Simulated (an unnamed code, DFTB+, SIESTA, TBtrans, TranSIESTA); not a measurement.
# Transport through Ag chain with one bond drawn out by 0.8 Å, part 4 of 5

Aim: how much does the transmission of Ag chain with one bond drawn out by 0.8 Å hang on the level of theory? The current runs along the third cell vector; the first and last atoms are layers of the leads.

SIESTA 5.4.2, TranSIESTA 5.4.2, TBtrans 5.4.2, the unnamed code and DFTB+ 25.1 with libNEGF; PBE, numerical atomic orbitals (DZP), PseudoDojo norm-conserving files converted to PSML; other levels are named step by step (the session's first sound run).

So far, transmission at the Fermi level: step 4 (transmission at zero bias, case PBE, DZP) 0.824; step 5 (unnamed code, PBE, case plane waves) 0.840; step 7 (bias 0.5 V) 0.815; step 9 (bias 1 V) 0.779.

### 11. The junction at zero bias, case basis SZP

This step: PBE, numerical atomic orbitals (SZP), PseudoDojo norm-conserving files converted to PSML; open system by non-equilibrium Green functions (TranSIESTA 5.4.2).

Changed here: basis SZP. A smaller basis is cheaper as a rule and a larger one more complete; the conductance shows what that is worth. The electrode was run again at this level first.

File DEV.fdf:

```
SystemLabel DEV
NumberOfAtoms 10
NumberOfSpecies 1
%block ChemicalSpeciesLabel
  1 47 Ag
%endblock ChemicalSpeciesLabel
LatticeConstant 1.0 Ang
%block LatticeVectors
  9.000000 0.000000 0.000000
  0.000000 9.000000 0.000000
  0.000000 0.000000 27.400000
%endblock LatticeVectors
AtomicCoordinatesFormat Ang
%block AtomicCoordinatesAndAtomicSpecies
  4.500000 4.500000 1.330000 1
  4.500000 4.500000 3.990000 1
  4.500000 4.500000 6.650000 1
  4.500000 4.500000 9.310000 1
  4.500000 4.500000 11.970000 1
  4.500000 4.500000 15.430000 1
  4.500000 4.500000 18.090000 1
  4.500000 4.500000 20.750000 1
  4.500000 4.500000 23.410000 1
  4.500000 4.500000 26.070000 1
%endblock AtomicCoordinatesAndAtomicSpecies
XC.Functional GGA
XC.Authors PBE
PAO.BasisSize SZP
PAO.EnergyShift 0.01 Ry
PAO.SplitNorm 0.15
Mesh.Cutoff 300 Ry
ElectronicTemperature 300 K
Spin non-polarized
MaxSCFIterations 200
SCF.MustConverge true
SCF.DM.Tolerance 0.002
SCF.H.Tolerance 0.03 eV
TS.SCF.DM.Tolerance 0.0001
TS.SCF.H.Tolerance 2.205e-04 Ry
SCF.Mixer.Method Pulay
SCF.Mixer.Weight 0.1
SCF.Mixer.History 10
WriteMullikenPop 1
%block kgrid.MonkhorstPack
  1 0 0 0.0
  0 1 0 0.0
  0 0 6 0.0
%endblock kgrid.MonkhorstPack
%block TS.Elecs
  Left
  Right
%endblock TS.Elecs
%block TS.Elec.Left
  HS ELEC.TSHS
  DM-init bulk
  chemical-potential Left
  semi-inf-direction -A3
  electrode-position 1
  bulk true
  Eta 0.0001 eV
  Out-of-core true
  tbt.Out-of-core false
%endblock TS.Elec.Left
%block TS.Elec.Right
  HS ELEC.TSHS
  DM-init bulk
  chemical-potential Right
  semi-inf-direction +A3
  electrode-position end -1
  bulk true
  Eta 0.0001 eV
  Out-of-core true
  tbt.Out-of-core false
%endblock TS.Elec.Right
%block TS.ChemPots
  Left
  Right
%endblock TS.ChemPots
%block TS.ChemPot.Left
  mu V/2
  contour.eq
    begin
      C-Left
      T-Left
    end
%endblock TS.ChemPot.Left
%block TS.Contour.C-Left
  part circle
  from -110.0 eV + V/2 to -10 kT + V/2
  points 40
  method g-legendre
%endblock TS.Contour.C-Left
%block TS.Contour.T-Left
  part tail
  from prev to inf
  points 10
  method g-fermi
%endblock TS.Contour.T-Left
%block TS.ChemPot.Right
  mu -V/2
  contour.eq
    begin
      C-Right
      T-Right
    end
%endblock TS.ChemPot.Right
%block TS.Contour.C-Right
  part circle
  from -110.0 eV - V/2 to -10 kT - V/2
  points 40
  method g-legendre
%endblock TS.Contour.C-Right
%block TS.Contour.T-Right
  part tail
  from prev to inf
  points 10
  method g-fermi
%endblock TS.Contour.T-Right
TS.Elecs.Neglect.Principal true
TS.Contours.Eq.Pole 2.5 eV
%block TS.Contours.nEq
  neq
%endblock TS.Contours.nEq
%block TS.Contour.nEq.neq
  part line
  from -|V|/2 - 5 kT to |V|/2 + 5 kT
  delta 0.02 eV
  method mid-rule
%endblock TS.Contour.nEq.neq
Diag.ParallelOverK true
SaveElectrostaticPotential true
DM.UseSaveDM true
SolutionMethod transiesta
TS.Voltage 0 eV
TS.SCF.dQ.Converge false
TS.Contours.nEq.Eta 0.005 eV
```

Started as:

```console
$ OMP_NUM_THREADS=1 siesta DEV.fdf > szp.scf0.out
```

The program printed:

```text
[...]
initatomlists: Number of atoms, orbitals, and projectors:     10   130   180
siesta: k-grid: Number of k-points = 4
ts: Voltage                                         =    0.0000 Volts
Attempting to read DM, EDM from TSDE file... Failed...
Attempting to read DM from file... Failed...
InitMesh: MESH = 96 x 96 x 288 = 2654208
[...]
iscf     Eharris(eV)        E_KS(eV)     FreeEng(eV)     dDmax    Ef(eV) dHmax(eV)
[...]
ts-scf:    5   -50594.517049   -50594.518666   -50594.518666  0.001417 -3.583250  0.003353
[...]
ts-q:    75.565    56.582     0.412    56.582     0.412 -0.296E-01
ts-scf:    8   -50594.509818   -50594.512317   -50594.512317  0.000077 -3.583250  0.001478
[...]
SCF Convergence by DM+H criterion
max |DM_out - DM_in|         :     0.0000771971
max |H_out - H_in|      (eV) :     0.0014783884
     Q(TS) - Q(dev)          :    -0.0295927632
SCF cycle converged after 8 iterations
Total charge                  [Q]  :    189.97041
Excess charge                [dQ]  : -2.95928E-02
siesta:         Total =  -42143.085913
siesta:         Fermi =      -3.583250
dhscf: Vacuum level (max, mean) =    0.017027   -0.052019 eV
Job completed
```

Numbers from this step:

- orbitals: 130
- excess charge of the open region: -0.0296 e

The open region is not held to a fixed charge; it ends 0.030 electron under neutrality, which is small.

### 12. Transmission at zero bias, case basis SZP

This step: PBE, numerical atomic orbitals (SZP), PseudoDojo norm-conserving files converted to PSML; open system by non-equilibrium Green functions (TBtrans 5.4.2).

File TBT.fdf:

```
TS.Voltage 0 eV
%block TBT.k
  1 0 0 0.0
  0 1 0 0.0
  0 0 1 0.0
%endblock TBT.k
%block TBT.Contour.line
  from -2.0125 eV to 2.0125 eV
  delta 0.025 eV
  method mid-rule
%endblock TBT.Contour.line
TBT.T.Bulk true
TBT.DOS.Gf true
TBT.T.Eig 3
TBT.Elecs.Eta 0.0001 eV
TBT.DOS.A true
TBT.Current.Orb true
%include DEV.fdf
```

Started as:

```console
$ OMP_NUM_THREADS=1 tbtrans TBT.fdf > szp.tbt0.out
```

The program printed:

```text
[set-up: chosen lines alone; mixer, timer, moment and ruler lines and repeats of a warning are left out throughout]
                           *  WELCOME TO TBtrans  *
reinit: Reading from file TBT.fdf
reinit: System Label: DEV
tbt: Number of transport k-points = 1
tbt: Electronic temperature (reference)             =  300.0000 K
tbt: No applied bias
tbt:           >> Electrodes <<
tbt: >> Left
tbt:   Chemical shift                               =    0.000000 eV
tbt:   Electronic temperature                       =  300.000000 K
[...]
tbt:   Chemical shift                               =    0.000000 eV
tbt:   Electronic temperature                       =  300.000000 K
tbt:   Electrode self-energy imaginary Eta          =  0.1000E-03 eV
ts:              >> TBtrans contour <<
 Left principal cell is perfect!
 Right principal cell is perfect!
Region (4): [A]-device
  [ 4 -- 7 ]
  [ 1 -- 3 ]
  [ 4 -- 5 ]
  [ 8 -- 10 ]
  [ 6 -- 7 ]
Region (3): [TRI] device region
tbt: Estimated file size of DEV.TBT.nc: 1.230 MB
[...]
Currents (ensure entire Fermi function window):
Left -> Right, V [V] / I [A]:  0.00000     V /  0.00000     A
Left -> Right, V [V] / P [W]:  0.00000     V /  0.00000     W
```

One spin; set to 0 where a lead has no channel. Table of transmission by energy, zero at the Fermi level:

energy (eV), transmission and a bar:
```
   -2.000      0.455 ##############
   -1.900      0.473 ###############
   -1.800      0.484 ###############
   -1.725      0.655 ####################
   -1.700      0.550 #################
   -1.600      0.503 ################
   -1.500      0.520 ################
   -1.400      0.550 #################
   -1.300      0.593 ##################
   -1.250      0.602 ###################
   -1.200      0.508 ################
   -1.100      0.179 ######
   -1.000      0.000 
   -0.900      0.055 ##
   -0.800      0.270 ########
   -0.700      0.466 ##############
   -0.600      0.611 ###################
   -0.500      0.707 ######################
   -0.400      0.768 ########################
   -0.300      0.806 #########################
   -0.200      0.830 ##########################
   -0.100      0.845 ##########################
    0.000      0.855 ###########################
    0.100      0.862 ###########################
    0.200      0.867 ###########################
    0.300      0.871 ###########################
    0.400      0.875 ###########################
    0.500      0.878 ###########################
    0.600      0.882 ###########################
    0.700      0.886 ############################
    0.800      0.890 ############################
    0.900      0.895 ############################
    1.000      0.900 ############################
    1.100      0.905 ############################
    1.200      0.911 ############################
    1.300      0.917 ############################
    1.400      0.923 #############################
    1.500      0.930 #############################
    1.600      0.937 #############################
    1.700      0.944 #############################
    1.800      0.952 ##############################
    1.900      0.959 ##############################
    2.000      0.966 ##############################
```

The conductance is 0.855 G0, 3.7 % over that of the case PBE, DZP. At the Fermi level one eigenchannel carries it, with T = 0.85. By hand: Mott's formula S = −(π²k²T/3e) d ln T/dE has the factor 7.33 µV/K × eV at 300 K; T(−0.05 eV) = 0.8504 and T(+0.05 eV) = 0.8587 give a slope of 0.0977 per eV and S ≈ -0.716 µV/K, against -0.732 from the full integral.

### 13. The source contact, case DFTB, mio with added files

This step: DFTB with the mio-1-1 Slater-Koster set and added files for Ag, Si, Ga or As, self-consistent charges, non-equilibrium Green functions with a Poisson solver (DFTB+ 25.1 with libNEGF).

Changed here: DFTB, mio with added files. A cheaper Hamiltonian on the same geometry shows what the approximation costs. DFTB+ wants the junction with two more principal layers on either side as contacts, as in geo.gen. Each contact's Hamiltonian, charges and Fermi level come from a bulk run of its two layers; for a wire the k-points stand on the first axis by the program's rule. The drain runs alike.

File dftb_in.hsd:

```
Geometry = GenFormat {
  <<< "geo.gen"
}
Transport {
  Device {
    AtomRange = 1 10
    FirstLayerAtoms = 1 4 8
  }
  Contact {
    Id = "source"
    AtomRange = 11 16
  }
  Contact {
    Id = "drain"
    AtomRange = 17 22
  }
  Task = ContactHamiltonian {
    ContactId = "source"
  }
}
Hamiltonian = DFTB {
  SCC = Yes
  SccTolerance = 1e-05
  MaxSccIterations = 250
  Mixer = Broyden {
    MixingParameter = 0.05
  }
  SlaterKosterFiles = Type2FileNames {
    Prefix = "skf/"
    Separator = "-"
    Suffix = ".skf"
  }
  MaxAngularMomentum {
    Ag = "d"
  }
  TruncateSKRange = {
    SKMaxDistance [Angstrom] = 5.8
    HardCutoff = Yes
  }
  Filling = Fermi {
    Temperature [K] = 300
  }
  KPointsAndWeights = SupercellFolding {
    24 0 0
    0 1 0
    0 0 1
    0.5 0.0 0.0
  }
}
ParserOptions {
  ParserVersion = 14
}
```

File geo.gen:

```
22 C
  Ag
   1 1     4.500000     4.500000     1.330000
   2 1     4.500000     4.500000     3.990000
   3 1     4.500000     4.500000     6.650000
   4 1     4.500000     4.500000     9.310000
   5 1     4.500000     4.500000    11.970000
   6 1     4.500000     4.500000    15.430000
   7 1     4.500000     4.500000    18.090000
   8 1     4.500000     4.500000    20.750000
   9 1     4.500000     4.500000    23.410000
  10 1     4.500000     4.500000    26.070000
  11 1     4.500000     4.500000    -6.650000
  12 1     4.500000     4.500000    -3.990000
  13 1     4.500000     4.500000    -1.330000
  14 1     4.500000     4.500000   -14.630000
  15 1     4.500000     4.500000   -11.970000
  16 1     4.500000     4.500000    -9.310000
  17 1     4.500000     4.500000    28.730000
  18 1     4.500000     4.500000    31.390000
  19 1     4.500000     4.500000    34.050000
  20 1     4.500000     4.500000    36.710000
  21 1     4.500000     4.500000    39.370000
  22 1     4.500000     4.500000    42.030000
```

Started as:

```console
$ OMP_NUM_THREADS=1 dftb+ > mio11.source.out
```

The program printed:

```text
|  DFTB+ development version (commit: a23bfb2)
[...]
WARNING!
-> Artificially truncating the SK table, this is normally a bad idea!
[...]
WARNING!
-> Dipole printed for extended system : value printed is not well defined
[...]
Mode:                        Static calculation
Self consistent charges:     Yes
SCC-tolerance:                 0.100000E-04
Max. scc iterations:                    250
[...]
Electronic solver:           Relatively robust
Mixer:                       Broyden mixer
[...]
Included shells:            Ag:  s, p, d
[...]
***  Geometry step: 0
 iSCC Total electronic   Diff electronic      SCC error
[...]
1   -0.18724665E+02    0.00000000E+00    0.60396133E-13
Total Energy:                      -18.7246648213 H         -509.5241 eV
Extrapolated to 0K:                -18.7247844512 H         -509.5273 eV
Total Mermin free energy:          -18.7249040812 H         -509.5306 eV
[...]
shiftcont_source.bin written to file
```

Numbers from this step:

- Fermi energy: -4.531 eV

### 14. T(E) at 0 V, case DFTB, mio with added files

Changed here: DFTB, mio with added files. A cheaper Hamiltonian on the same geometry shows what the approximation costs. The hoppings are cut so that a layer touches its neighbours alone. The energy range is centred on the contact run's Fermi level.

Edit dftb_in.hsd of step 13 so:

```diff
@@ -11,2 +11,4 @@
     AtomRange = 11 16
+    Potential [eV] = 0
+    Temperature [K] = 300
   }
@@ -15,6 +17,6 @@
     AtomRange = 17 22
+    Potential [eV] = 0
+    Temperature [K] = 300
   }
-  Task = ContactHamiltonian {
-    ContactId = "source"
-  }
+  Task = UploadContacts {}
 }
@@ -42,7 +44,25 @@
   }
-  KPointsAndWeights = SupercellFolding {
-    24 0 0
-    0 1 0
-    0 0 1
-    0.5 0.0 0.0
+  Electrostatics = Poisson {
+    PoissonBox [Angstrom] = 14.00 14.00 27.40
+    MinimalGrid [Angstrom] = 0.5 0.5 0.5
+    PoissonAccuracy = 1e-6
+    SavePotential = Yes
+  }
+  Solver = GreensFunction {
+    Delta = 1e-05
+    ContourPoints = 20 20
+    LowestEnergy [eV] = -40.0
+    RealAxisStep [eV] = 0.02
+    EnclosedPoles = 3
+  }
+}
+Analysis {
+  TunnelingAndDos {
+    EnergyRange [eV] = -6.5306 -2.5306
+    EnergyStep [eV] = 0.025
+    Delta = 1e-05
+    Region {
+      Atoms = 4:7
+      Label = "channel"
+    }
   }
```

geo.gen is that of step 13.

Started as:

```console
$ OMP_NUM_THREADS=1 dftb+ > mio11.v0.out
```

The program printed:

```text
|  DFTB+ development version (commit: a23bfb2)
[...]
WARNING!
-> Missing Fermi level - required to be set in solver block or read from a contact shift file
[...]
WARNING!
-> Missing Fermi level - required to be set in solver block or read from a contact shift file
[...]
WARNING!
-> Artificially truncating the SK table, this is normally a bad idea!
[...]
(negf_init) CONTACT INFO #1 "source"
[...]
Potential (with built-in):          0.0000000000 H            0.0000 eV
[...]
iSCC Total electronic   Diff electronic      SCC error
    7   -0.31182993E+02    0.32643244E-03    0.58624323E-03
[...]
Number of cycles executed =  4/ 60
[...]
iSCC Total electronic   Diff electronic      SCC error
    8   -0.31182971E+02    0.46820515E-03    0.23108844E-03
[...]
Number of cycles executed =  4/ 60
[...]
iSCC Total electronic   Diff electronic      SCC error
[...]
9   -0.31183019E+02    0.21433929E-04    0.89365473E-06
[...]
Total Energy:                      -31.1830185073 H         -848.5331 eV
[...]
CALCULATION OF COHERENT TRANSMISSION: 161 points  parallelized on 1 processes
  contacts:   1  2 current:    0.00000E+00 A
```

One spin. The transmission by energy, zero at the Fermi level:

| energy (eV) | transmission |
| --- | --- |
| -2.000 | 0 |
| -1.900 | 0 |
| -1.800 | 0 |
| -1.700 | 0 |
| -1.600 | 0 |
| -1.500 | 0 |
| -1.400 | 0 |
| -1.300 | 0 |
| -1.200 | 0 |
| -1.100 | 0 |
| -1.000 | 1.8e-12 |
| -0.900 | 2.0e-6 |
| -0.800 | 0.251 |
| -0.700 | 0.529 |
| -0.600 | 0.655 |
| -0.500 | 0.708 |
| -0.400 | 0.737 |
| -0.300 | 0.757 |
| -0.200 | 0.773 |
| -0.100 | 0.787 |
| 0.000 | 0.800 |
| 0.100 | 0.813 |
| 0.200 | 0.826 |
| 0.300 | 0.838 |
| 0.400 | 0.850 |
| 0.500 | 0.862 |
| 0.600 | 0.874 |
| 0.700 | 0.885 |
| 0.800 | 0.896 |
| 0.900 | 0.906 |
| 1.000 | 0.916 |
| 1.100 | 0.925 |
| 1.200 | 0.935 |
| 1.300 | 0.944 |
| 1.400 | 0.952 |
| 1.500 | 0.960 |
| 1.600 | 0.968 |
| 1.700 | 0.975 |
| 1.800 | 0.982 |
| 1.900 | 0.988 |
| 2.000 | 0.993 |

The conductance is 0.800 G0, 2.9 % under that of the case PBE, DZP.

### 15. Transmission and current under bias, case DFTB, mio with added files, bias 0.5 V

Edit dftb_in.hsd of step 14 so:

```diff
@@ -11,3 +11,3 @@
     AtomRange = 11 16
-    Potential [eV] = 0
+    Potential [eV] = -0.25
     Temperature [K] = 300
@@ -17,3 +17,3 @@
     AtomRange = 17 22
-    Potential [eV] = 0
+    Potential [eV] = 0.25
     Temperature [K] = 300
@@ -57,2 +57,3 @@
   }
+  ReadInitialCharges = Yes
 }
```

geo.gen is that of step 14.

Started as:

```console
$ OMP_NUM_THREADS=1 dftb+ > mio11.v0.5.out
```

The program printed:

```text
|  DFTB+ development version (commit: a23bfb2)
[...]
WARNING!
-> Missing Fermi level - required to be set in solver block or read from a contact shift file
[...]
WARNING!
-> Missing Fermi level - required to be set in solver block or read from a contact shift file
[...]
WARNING!
-> Artificially truncating the SK table, this is normally a bad idea!
[...]
(negf_init) CONTACT INFO #1 "source"
[...]
Potential (with built-in):         -0.0091873311 H           -0.2500 eV
[...]
iSCC Total electronic   Diff electronic      SCC error
   12   -0.31174988E+02    0.39053857E-04    0.86346762E-04
[...]
Number of cycles executed =  3/ 60
[...]
iSCC Total electronic   Diff electronic      SCC error
   13   -0.31175009E+02    0.10721217E-03    0.35562425E-04
[...]
Number of cycles executed =  3/ 60
[...]
iSCC Total electronic   Diff electronic      SCC error
[...]
14   -0.31175020E+02   -0.20672603E-04    0.57441659E-05
[...]
Total Energy:                      -31.1750197340 H         -848.3154 eV
[...]
CALCULATION OF COHERENT TRANSMISSION: 161 points  parallelized on 1 processes
  contacts:   1  2 current:   -3.11619E-05 A
```

One spin; bias 0.5 V. Table of transmission by energy, zero at the mean Fermi level:

| energy (eV) | transmission |
| --- | --- |
| -2.000 | 0 |
| -1.900 | 0 |
| -1.800 | 0 |
| -1.700 | 0 |
| -1.600 | 0 |
| -1.500 | 0 |
| -1.400 | 0 |
| -1.300 | 0 |
| -1.200 | 0 |
| -1.100 | 2.2e-11 |
| -1.000 | 2.5e-9 |
| -0.900 | 6.8e-7 |
| -0.800 | 4.0e-4 |
| -0.700 | 7.1e-4 |
| -0.600 | 0.915 |
| -0.500 | 0.730 |
| -0.400 | 0.686 |
| -0.300 | 0.725 |
| -0.200 | 0.779 |
| -0.100 | 0.808 |
| 0.000 | 0.813 |
| 0.100 | 0.812 |
| 0.200 | 0.817 |
| 0.300 | 0.828 |
| 0.400 | 0.845 |
| 0.500 | 0.864 |
| 0.600 | 0.880 |
| 0.700 | 0.893 |
| 0.800 | 0.903 |
| 0.900 | 0.912 |
| 1.000 | 0.919 |
| 1.100 | 0.926 |
| 1.200 | 0.934 |
| 1.300 | 0.943 |
| 1.400 | 0.952 |
| 1.500 | 0.961 |
| 1.600 | 0.970 |
| 1.700 | 0.978 |
| 1.800 | 0.985 |
| 1.900 | 0.991 |
| 2.000 | 0.995 |

The current is 31.2 μA for both spins, so I/V is 0.804 G0. In DFTB+ a contact's Potential is electrostatic, so its electron level is E_F less that, and the printed current has the other sign. By hand: Landauer's sum over the window from -0.25 to 0.25 eV: T at five even points is 0.754, 0.803, 0.813, 0.813, 0.822, Simpson's rule gives a mean of 0.805, and I ≈ 77.48 µS × 0.805 × 0.5 V = 31.2 μA, with sharp Fermi edges.

### 16. Transmission and current under bias, case DFTB, mio with added files, bias 1 V

Edit dftb_in.hsd of step 15 so:

```diff
@@ -11,3 +11,3 @@
     AtomRange = 11 16
-    Potential [eV] = -0.25
+    Potential [eV] = -0.5
     Temperature [K] = 300
@@ -17,3 +17,3 @@
     AtomRange = 17 22
-    Potential [eV] = 0.25
+    Potential [eV] = 0.5
     Temperature [K] = 300
```

geo.gen is that of step 15.

Started as:

```console
$ OMP_NUM_THREADS=1 dftb+ > mio11.v1.out
```

The program printed:

```text
|  DFTB+ development version (commit: a23bfb2)
[...]
WARNING!
-> Missing Fermi level - required to be set in solver block or read from a contact shift file
[...]
WARNING!
-> Missing Fermi level - required to be set in solver block or read from a contact shift file
[...]
WARNING!
-> Artificially truncating the SK table, this is normally a bad idea!
[...]
(negf_init) CONTACT INFO #1 "source"
[...]
Potential (with built-in):         -0.0183746623 H           -0.5000 eV
[...]
iSCC Total electronic   Diff electronic      SCC error
   17   -0.31138988E+02    0.10239362E-03    0.48719826E-04
[...]
Number of cycles executed =  3/ 60
[...]
iSCC Total electronic   Diff electronic      SCC error
   18   -0.31138992E+02   -0.47712297E-04    0.29679507E-04
[...]
Number of cycles executed =  3/ 60
[...]
iSCC Total electronic   Diff electronic      SCC error
[...]
19   -0.31139005E+02   -0.39170769E-05    0.20336026E-05
[...]
Total Energy:                      -31.1390048975 H         -847.3354 eV
[...]
CALCULATION OF COHERENT TRANSMISSION: 161 points  parallelized on 1 processes
  contacts:   1  2 current:   -5.46845E-05 A
```

One spin; bias 1 V. Transmission against energy, zero at the mean Fermi level:

| energy (eV) | transmission |
| --- | --- |
| -2.000 | 0 |
| -1.800 | 0 |
| -1.600 | 0 |
| -1.400 | 0 |
| -1.200 | 2.8e-11 |
| -1.000 | 2.3e-7 |
| -0.800 | 2.3e-4 |
| -0.600 | 0.00226 |
| -0.400 | 0.00653 |
| -0.200 | 0.917 |
| -0.175 | 0.926 |
| 0.000 | 0.810 |
| 0.200 | 0.769 |
| 0.400 | 0.849 |
| 0.600 | 0.918 |
| 0.800 | 0.931 |
| 1.000 | 0.927 |
| 1.200 | 0.935 |
| 1.400 | 0.957 |
| 1.600 | 0.982 |
| 1.800 | 0.995 |
| 2.000 | 0.997 |

The current is 54.7 μA for both spins, so I/V is 0.706 G0.

### 17. The I-V curve, case DFTB, mio with added files

Self-consistent under bias. Current through one cell, both spins against bias:

| bias (V) | current through one cell, both spins (μA) |
| --- | --- |
| 0.000 | 0 |
| 0.500 | 31.2 |
| 1.000 | 54.7 |

[end of part 4 of 5]

[Logs are printed without paths, hosts, clocks, repeated set-up lines and the standing remarks that a program may print on its own settings, such as how far it seeks lower states.]

[Hosts, paths, dates, database ids (printed as entryN), source tags and the programs' standing remarks are cut or masked in the printed files.]

[The hand estimate by Mott's formula is printed only where it lies within 25 % of the full integral.]
